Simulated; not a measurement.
# Ga2Se3 (alpha (ferroelectric) quintuple layer): the gap up the ladder of methods

Which level of theory is worth its cost for the gap of Ga2Se3 (alpha (ferroelectric) quintuple layer)?

Method: density functionals, hybrids and G0W0, plane waves, PAW.

### 1. Set-up

The cell holds 5 atoms: 3 Se and 2 Ga. Cell: a = 3.842 Å, b = 3.842 Å, c = 35.900 Å, α = 90.0°, β = 90.0°, γ = 120.0°. Vacuum lies along c.

Coordinates:

```cif
data_structure
_symmetry_space_group_name_H-M 'P 1'
_symmetry_Int_Tables_number 1
_cell_length_a 3.8424
_cell_length_b 3.8424
_cell_length_c 35.9000
_cell_angle_alpha 90.000
_cell_angle_beta 90.000
_cell_angle_gamma 120.000
_cell_volume 459.01
loop_
_atom_site_label
_atom_site_type_symbol
_atom_site_fract_x
_atom_site_fract_y
_atom_site_fract_z
_atom_site_occupancy
Se1 Se 0.00000 0.00000 0.58843 1
Ga2 Ga 0.33333 0.66667 0.55657 1
Se3 Se 0.33333 0.66667 0.49083 1
Ga4 Ga 0.66667 0.33333 0.44621 1
Se5 Se 0.00000 0.00000 0.41157 1
```

The structure was relaxed with PBE. The runs that relaxed it are not among those shown. The Coulomb interaction is cut off across the vacuum.

### 2. PBE on the 6×6×1 mesh

Levels along a band path, at the cheap level, show where the edges lie and whether the meshes to come will hold them.

This step: DFT, PBE, plane waves, PAW; PAW set soft_1.

Contents of input.yaml:

```yaml
crystal:
  lattice:
    - [3.8423570834, 0.0, 0.0]
    - [-1.9211785417, 3.3275788446, 0.0]
    - [0.0, 0.0, 35.9]
  atoms:
    - { symbol: Se, position: [0.0, 0.0, 0.5884270315] }
    - { symbol: Ga, position: [0.3333333333, 0.6666666667, 0.556571838] }
    - { symbol: Se, position: [0.3333333333, 0.6666666667, 0.4908311595] }
    - { symbol: Ga, position: [0.6666666667, 0.3333333333, 0.4462090722] }
    - { symbol: Se, position: [0.0, 0.0, 0.4115729685] }
  periodic: [true, true, false]
kpoints:
  mp_grid: { grid: [6, 6, 1] }
  band_path:
    path:
      - [0, 0, 0]
      - [0.5, 0, 0]
      - [0.3333333333333, 0.3333333333333, 0]
      - [0, 0, 0]
    npoints: 10
hamiltonian:
  xc: pbe
  pseudopotentials: { kind: paw, paw: { folder: soft_1 } }
scf:
  occupations: { method: fermi_dirac, width: 0.02 }
  n_extra_bands: 5
output:
  eigenvalues: true
  write_density: true
  write_potential: true
  elf: true
  volumetric_format: npy
```

Run with:

```sh
dft run input.yaml --threads 4 --pin off --max-ram 17510MiB --backend cpu --events-out ev --progress --plain --runs-dir out
```

Numbers of over 12 decimals in the logs are rounded to 6 here.

What it wrote:

```text
scf.n_extra_bands = 5 over 37 filled bands (N_el = 74.0): the run solves 42 bands
Engine: dft, aarch64-unknown-linux-gnu
Pseudopotentials: kind: paw
Pseudopotential: Se, paw, valence charge 16, recommended cutoff 420 eV (normal), soft_1/Se.paw
Pseudopotential: Ga, paw, valence charge 13, recommended cutoff 420 eV (normal), soft_1/Ga.paw
Functional definition: PBE
  parameter kappa = 0.804
  parameter beta = 0.066725
  exchange = pbe_x(kappa = kappa, mu = beta*pi^2/3)
  correlation = pbe_c(beta = beta)
Crystal: 5 atoms, lattice volume = 459.008 Å³
Basis set: ecut = 420 eV, 8927 PW (Γ)
Bands: 42, of which v1, the nominal top of the filled ones, is band 37 counted from 1 (36 counted from 0)
Symmetry: 6 space group operations
Space group: P3m1 (ITA 156), of the structure as read, at distance tolerance 7.7e-5 Å
k-points: 7 of 36 (time reversal used)
Non-local potential: Se, projectors of the file, l = 0: 2, l = 1: 2, l = 2: 3, l = 3: 1
Non-local potential: Ga, projectors of the file, l = 0: 2, l = 1: 2, l = 2: 3, l = 3: 1
PAW form: soft (Blöchl's): semilocal exchange-correlation on the pseudo side does not see the compensation charge
PAW one-centre angular grid: Se, 590 points (default); XC on 64 Gauss nodes
PAW one-centre angular grid: Ga, 590 points (default); XC on 64 Gauss nodes
Initial density: superposition of atomic densities (neutral atoms: chi_scale 0, normalization atom)
Initial wavefunctions: pseudopotential atomic-orbital guess
Functional: x = pbe(κ = 0.804, μ = 0.219515), c = pbe(β = 0.066725)
SCF iter   1: F=—  HF=-23976.320373 eV  |F-HF|=—  |Δ(HF+E_count)|=         —  Δρ=1.92e-2  dr2=2.29e0  ethr=3.10e-3  ⟨swp⟩=11.7  Hψ=1463  notcnv=0
preconditioner: auto → Resta (q_TF=auto, 2.013 Å⁻¹)  ε∞=1.8  [insulator: Δε(μ)=1.601 eV  Ē_g=12.864 eV  σ=0.020 eV  W_gap=1.00  n_scr=64 (ndim 8)  ℏωp=11.5 eV  f_vac=0.722  D(μ)=0.00/eV (n_scr^D=0)  ε∞_Penn≈1.8  vacuum switching on, ρ_ref=1.2e-2 e/Å³]
SCF iter   2: F=—  HF=-23976.127644 eV  |F-HF|=—  |Δ(HF+E_count)|=   1.93e-1  Δρ=1.08e-2  dr2=4.88e0  ethr=3.10e-3  ⟨swp⟩=5.0  Hψ=608  notcnv=0  defer=7
preconditioner: auto → LDOS  [insulator: Δε(μ)=0.368 eV  Ē_g=12.993 eV  σ=0.020 eV  W_gap=0.73  n_scr=64 (ndim 8)  ℏωp=11.5 eV  f_vac=0.724  D(μ)=2.29/eV (n_scr^D=10)  ε∞_Penn≈1.8  β→1.0]
SCF iter   3: F=—  HF=-23975.900933 eV  |F-HF|=—  |Δ(HF+E_count)|=   2.27e-1  Δρ=5.30e-3  dr2=4.29e-1  ethr=3.10e-3  ⟨swp⟩=3.4  Hψ=419  notcnv=0  defer=5
SCF iter   4: F=—  HF=-23976.106222 eV  |F-HF|=—  |Δ(HF+E_count)|=   2.05e-1  Δρ=6.21e-3  dr2=1.56e0  ethr=5.80e-4  ⟨swp⟩=5.1  Hψ=648  notcnv=0  defer=7  recentre
SCF iter   5: F=—  HF=-23975.843895 eV  |F-HF|=—  |Δ(HF+E_count)|=   2.62e-1  Δρ=1.37e-3  dr2=8.52e-3  ethr=5.80e-4  ⟨swp⟩=4.7  Hψ=522  notcnv=0  defer=6
SCF iter   6: F=—  HF=-23975.845674 eV  |F-HF|=—  |Δ(HF+E_count)|=   1.78e-3  Δρ=3.99e-4  dr2=8.94e-4  ethr=1.15e-5  ⟨swp⟩=3.4  Hψ=726  notcnv=0  defer=6
SCF iter   7: F=—  HF=-23975.845714 eV  |F-HF|=—  |Δ(HF+E_count)|=   3.92e-5  Δρ=1.65e-4  dr2=2.34e-4  ethr=1.21e-6  ⟨swp⟩=2.9  Hψ=532  notcnv=0  defer=6
SCF iter   8: F=—  HF=-23975.845718 eV  |F-HF|=—  |Δ(HF+E_count)|=   3.98e-6  Δρ=7.20e-5  dr2=2.11e-5  ethr=3.16e-7  ⟨swp⟩=2.9  Hψ=425  notcnv=0  defer=6
SCF iter   9: F=—  HF=-23975.845759 eV  |F-HF|=—  |Δ(HF+E_count)|=   4.19e-5  Δρ=2.25e-5  dr2=7.55e-6  ethr=2.85e-8  ⟨swp⟩=2.9  Hψ=525  notcnv=0  defer=6
SCF iter  10: F=—  HF=-23975.845761 eV  |F-HF|=—  |Δ(HF+E_count)|=   1.57e-6  Δρ=6.09e-6  dr2=1.36e-7  ethr=1.02e-8  ⟨swp⟩=2.1  Hψ=360  notcnv=0  defer=6
SCF iter  11: F=-23975.845761 eV  HF=-23975.845761 eV  |F-HF|=5.39e-9  |Δ(HF+E_count)|=   2.37e-7  Δρ=2.15e-6  dr2=3.34e-8  ethr=1.35e-10  ⟨swp⟩=13.9  Hψ=1124  notcnv=0
SCF 1 converged in 11 iterations: F = -23975.845761 eV  dr2 = 3.34e-8
[...]
NSCF: frozen V_eff on 31 k-points
WARN: The output density's exchange-correlation potential varies sharply where the density is thin. Do not read a vacuum level from v_tot or v_xc, or from such a field of the output density. On a cell that repeats whose density bears no net charge and no dipole along the vacuum's axis use v_es (v_loc + v_h of the components); under efield.dipole_correction with no amplitude use v_es + v_field, which holds any externa [...]
SCF converged after 11 iterations
Free energy (F): -23975.845761 eV
Harris-Foulkes:  -23975.845761 eV  (|F-HF|=5.39e-9)
Internal energy: -23975.845761 eV  (E = F + TS)
E sigma→0 (E₀):  -23975.845761 eV
Fermi energy:    -5.012591 eV
--- Per-component energies (eV) ---
  E_band       = -2242.839964
  E_kinetic    = 553.197894
  E_local      = -250097.386482  (includes V_loc(G=0)·N_el)
  E_nonlocal   = -1247.139377
  E_hartree    = 125156.664076
  E_xc         = -379.957443
  E_vxc        = -380.487300  (∫ρ·V_xc dr)
  E_paw        = -10376.601334  (= ΣΔE_a)
  E_vpaw       = -1384.346124  (= ΣTr[D̂ρ^β])
  E_aug_tail   = -0.001574  (compensation charges beyond the density's cutoff)
  E_ewald      = 112415.378479
  E_smearing   = -0.000000  (= −TS)
  E_closure    = -0.000000  (closes the sum)
  Σ components = -23975.845761   (vs F -23975.845761, Δ=0.00e0)
--- Band table (eV; the first three rows and the last of 7) ---
  k-point 0: bands = [... 33 lower, -5.8686, -5.8686, -5.6900, -5.6900, -4.5662, -3.6263, -1.8247, -1.0554, ... 1 higher]
  k-point 1: bands = [... 33 lower, -6.7563, -6.5628, -6.3238, -5.4948, -3.6055, -2.8914, -1.7572 (-1.7572°), -0.9953, ... 1 higher]
  k-point 2: bands = [... 33 lower, -7.3995, -7.2830, -6.5114, -5.6491, -4.0238, -3.4620, -2.2191, -0.7684, ... 1 higher]
  k-point 6: bands = [... 33 lower, -8.1704, -7.8362, -7.4480, -5.9522, -3.4822, -2.9813, -1.3246, -0.4394, ... 1 higher]
  ° read free of the cell's end (the report's vacuum.weakly_bound_levels)
```

It took 11 s on 4 threads of Arm Neoverse V1, shared host; peak memory 0.92 GiB; 44 s of CPU time.

Reading the cycles: dr2 is the Hartree energy of the density residual (eV), the measure of convergence; HF is the Harris–Foulkes estimate of the energy, which meets the free energy F at convergence.

This step gave:

- filled bands: 37
- gap: 0.9283 eV
- valence top at: k = (0.150, 0.000, 0.000)
- conduction bottom at: Γ
- least direct gap: 1.124 eV
- cell height: 35.90 Å
- thickness between outer atoms: 6.349 Å
- ionisation potential (top face): 4.951 eV
- electron affinity (top face): 4.023 eV

The gap is indirect, with the least direct gap 0.20 eV higher.

### 3. PBE+SOC on the 9×9×1 mesh

The many-body steps leave out spin-orbit coupling, so its effect is taken from a two-component run, with twice the bands.

This step: DFT, PBE with spin-orbit coupling, plane waves, PAW; PAW set soft_1.

Edit input.yaml of step 2 so:

```diff
@@ -13,3 +13,3 @@
 kpoints:
-  mp_grid: { grid: [6, 6, 1] }
+  mp_grid: { grid: [9, 9, 1] }
   band_path:
@@ -23,11 +23,10 @@
   xc: pbe
-  pseudopotentials: { kind: paw, paw: { folder: soft_1 } }
+  pseudopotentials: { kind: paw_fr, paw: { folder: soft_1 } }
 scf:
   occupations: { method: fermi_dirac, width: 0.02 }
-  n_extra_bands: 5
+  n_extra_bands: 10
+magnetization:
+  noncollinear: true
+  spin_orbit: true
 output:
   eigenvalues: true
-  write_density: true
-  write_potential: true
-  elf: true
-  volumetric_format: npy
```

What it wrote:

```text
[...]
non-collinear run that drives no moment, with spin-orbit: no starting moment large enough to seed its density (crystal.atoms[].spin), no starting occupations that ask for one, no magnetisation constraint and no magnetic field, so the semilocal B_xc is pinned to zero
Crystal: 5 atoms, lattice volume = 459.008 Å³
Basis set: ecut = 420 eV, 8927 PW (Γ)
Bands: 84, of which v1, the nominal top of the filled ones, is band 74 counted from 1 (73 counted from 0)
Symmetry: 6 space group operations + 6 with time reversal
[...]
k-points: 12 of 81 (time reversal used)
Projection manifold: j_resolved (fully-relativistic pseudo-atomic orbitals)
[...]
iter 1 solved again at ethr=3.08e-3 eV; its pass at ethr=3.10e-3 eV (dr2=2.28e0 eV) is discarded
[...]
site 1: m = (+0.0000, +0.0000, +0.0000) μB, |m| = 0.0000 μB  (R = 0.97 Å)
  site 2: m = (+0.0000, +0.0000, +0.0000) μB, |m| = 0.0000 μB  (R = 0.97 Å)
  site 3: m = (+0.0000, +0.0000, +0.0000) μB, |m| = 0.0000 μB  (R = 1.05 Å)
  site 4: m = (+0.0000, +0.0000, +0.0000) μB, |m| = 0.0000 μB  (R = 1.05 Å)
Free energy (F): -23976.514549 eV
[...]
Internal energy: -23976.514549 eV  (E = F + TS)
E sigma→0 (E₀):  -23976.514549 eV
Fermi energy:    -5.014042 eV
[...]
--- Band table (eV; the first three rows and the last of 12) ---
  k-point 0: bands = [... 70 lower, -5.7382, -5.7382, -5.5611, -5.5611, -4.5641, -4.5641, -3.6269, -3.6269, ... 6 higher]
  k-point 1: bands = [... 70 lower, -6.0214, -6.0014, -5.5093, -5.5044, -3.9237, -3.8866, -3.0679, -3.0217, ... 6 higher]
  k-point 2: bands = [... 70 lower, -6.5002, -6.3865, -5.5291, -5.5215, -3.6225, -3.6052, -3.0134, -2.9714, ... 6 higher]
  k-point 11: bands = [... 70 lower, -7.5126, -7.3882, -5.9967, -5.9215, -3.5013, -3.4754, -3.0364, -2.9351, ... 6 higher]
  ° read free of the cell's end (the report's vacuum.weakly_bound_levels)
[key lines of the parts left out:]
SCF converged after 11 iterations
Magnetization: |M| = 0.0000 μB,  M = (+0.0000, +0.0000, +0.0000) μB
```

It took 2.1 min on 4 threads; peak memory 3 GiB; 8.2 min of CPU time.

This step gave:

```yaml
filled_bands: 74
gap: 0.9246 eV
valence_top_at: k = (0.150, 0.000, 0.000)
conduction_bottom_at: Γ
least_direct_gap: 0.9970 eV
cell_height: 35.90 Å
thickness_between_outer_atoms: 6.349 Å
ionisation_potential_top_face: 4.946 eV
electron_affinity_top_face: 4.021 eV
```

The gap is that of PBE.

### 4. HSE06 on the 3×3×1 mesh

HSE06 mixes in a quarter of exact exchange at short range. Exchange couples all pairs of k points, which makes a full band path dear, so levels are read on the mesh and at chosen points.

This step: DFT, HSE06, plane waves, PAW; PAW set soft_1.

Contents of input.yaml:

```yaml
crystal:
  lattice:
    - [3.8423570834, 0.0, 0.0]
    - [-1.9211785417, 3.3275788446, 0.0]
    - [0.0, 0.0, 35.9]
  atoms:
    - { symbol: Se, position: [0.0, 0.0, 0.5884270315] }
    - { symbol: Ga, position: [0.3333333333, 0.6666666667, 0.556571838] }
    - { symbol: Se, position: [0.3333333333, 0.6666666667, 0.4908311595] }
    - { symbol: Ga, position: [0.6666666667, 0.3333333333, 0.4462090722] }
    - { symbol: Se, position: [0.0, 0.0, 0.4115729685] }
  periodic: [true, true, false]
kpoints:
  mp_grid: { grid: [3, 3, 1] }
  band_path:
    path:
      - [0.0, 0.0, 0.0]
      - [0.5, 0.0, 0.0]
      - [0.3333333333, 0.3333333333, 0.0]
      - [0.15, 0.0, 0.0]
    npoints: 1
hamiltonian:
  xc: hse06
  pseudopotentials: { kind: paw, paw: { folder: soft_1 } }
scf:
  occupations: { method: fixed }
  n_extra_bands: 5
  convergence: { dr2_threshold: 1.0e-10 }
output:
  eigenvalues: true
  write_density: true
  write_potential: true
  elf: true
  volumetric_format: npy
```

What it wrote:

```text
[...]
exact exchange: scf.exx.singularity resolves to wigner_seitz, which cuts the screened interaction at the faces of the exchange supercell's Wigner-Seitz cell, so that each pair interacts once, at the shortest of its separations (the periodic images that this leaves out come, for a point-like exchange hole, to about 0.001 eV on a filled level). The cut falls within the interaction's reach, and what an exchange supercel [...]
[...]
Internal energy: -23980.923711 eV  (E = F + TS)
E sigma→0 (E₀):  -23980.923711 eV
Fermi energy:    -6.174173 eV
[...]
--- Band table (eV) ---
  k-point 0: bands = [... 33 lower, -6.3955, -6.3955, -6.2475, -6.2475, -4.2176, -3.1709, -1.4319, -0.8914, ... 1 higher]
  k-point 1: bands = [... 33 lower, -8.0404, -7.9519, -7.0474, -6.1742, -3.7277, -3.0981, -1.8996, -0.3659, ... 1 higher]
  k-point 2: bands = [... 33 lower, -8.9071, -8.5608, -8.0205, -6.4714, -3.2002, -2.5791, -0.9137, -0.0206, ... 1 higher]
  the weakly bound empty levels are not read free of the cell's end (exact_exchange)
[key lines of the parts left out:]
Free energy (F): -23980.923711 eV
```

Run time: 90 s. Hardware: 4 threads; peak memory 3.1 GiB; 5.6 min of CPU time.

Numbers from this step:

* gap: 1.792 eV
* valence top at: k = (0.150, 0.000, 0.000)
* conduction bottom at: Γ
* least direct gap: 2.030 eV
* ionisation potential (top face): 5.403 eV
* electron affinity (top face): 3.611 eV

The gap stands +0.86 eV against PBE.

### 5. PBE0 on the 3×3×1 mesh

PBE0 differs from HSE06 by long-range exchange, so the pair shows what that tail is worth.

This step: DFT, PBE0, plane waves, PAW; PAW set soft_1.

Edit input.yaml of step 4 so:

```diff
@@ -22,3 +22,3 @@
 hamiltonian:
-  xc: hse06
+  xc: pbe0
   pseudopotentials: { kind: paw, paw: { folder: soft_1 } }
@@ -27,3 +27,2 @@
   n_extra_bands: 5
-  convergence: { dr2_threshold: 1.0e-10 }
 output:
```

What it wrote:

```text
[...]
Crystal: 5 atoms, lattice volume = 459.008 Å³
Basis set: ecut = 420 eV, 8927 PW (Γ)
Bands: 42, of which v1, the nominal top of the filled ones, is band 37 counted from 1 (36 counted from 0)
Symmetry: 6 space group operations
[...]
k-points: 3 of 9 (time reversal used)
[...]
Internal energy: -23980.794028 eV  (E = F + TS)
E sigma→0 (E₀):  -23980.794028 eV
Fermi energy:    -6.534697 eV
[...]
--- Band table (eV) ---
  k-point 0: bands = [... 33 lower, -6.7639, -6.7639, -6.6091, -6.6091, -3.8895, -2.8257, -1.0892, -0.6898, ... 1 higher]
  k-point 1: bands = [... 33 lower, -8.4110, -8.3332, -7.4110, -6.5347, -3.3906, -2.7470, -1.5521, -0.0167, ... 1 higher]
  k-point 2: bands = [... 33 lower, -9.2960, -8.9510, -8.3815, -6.8329, -2.8566, -2.2312, -0.5478, 0.3377, ... 1 higher]
  the weakly bound empty levels are not read free of the cell's end (exact_exchange)
[key lines of the parts left out:]
Free energy (F): -23980.794028 eV
```

The job ended after 88 s (4 threads; peak memory 3.1 GiB).

This step gave:

```
gap                             : 2.462 eV
valence top at                  : k = (0.150, 0.000, 0.000)
conduction bottom at            : Γ
least direct gap                : 2.720 eV
ionisation potential (top face) : 5.737 eV
electron affinity (top face)    : 3.275 eV
```

The gap stands +1.53 eV against PBE.

(Part 1 of 2 ends here.)

[Paths, hosts, dates, memory and timing lines, banners, echoed tables and standing remarks are left out of the program output.]

[Logs are printed without paths, hosts, clocks, repeated set-up lines and the standing remarks that a program may print on its own settings, such as how far it seeks lower states.]

[Runs of the session that timed out or met a known fault of the program may be left out.]

[Cells called generated may have been cut or substituted from an entry of the Crystallography Open Database or the Materials Project.]

[Hosts, paths, dates, database ids (printed as entryN), source tags and the programs' standing remarks are cut or masked in the printed files.]
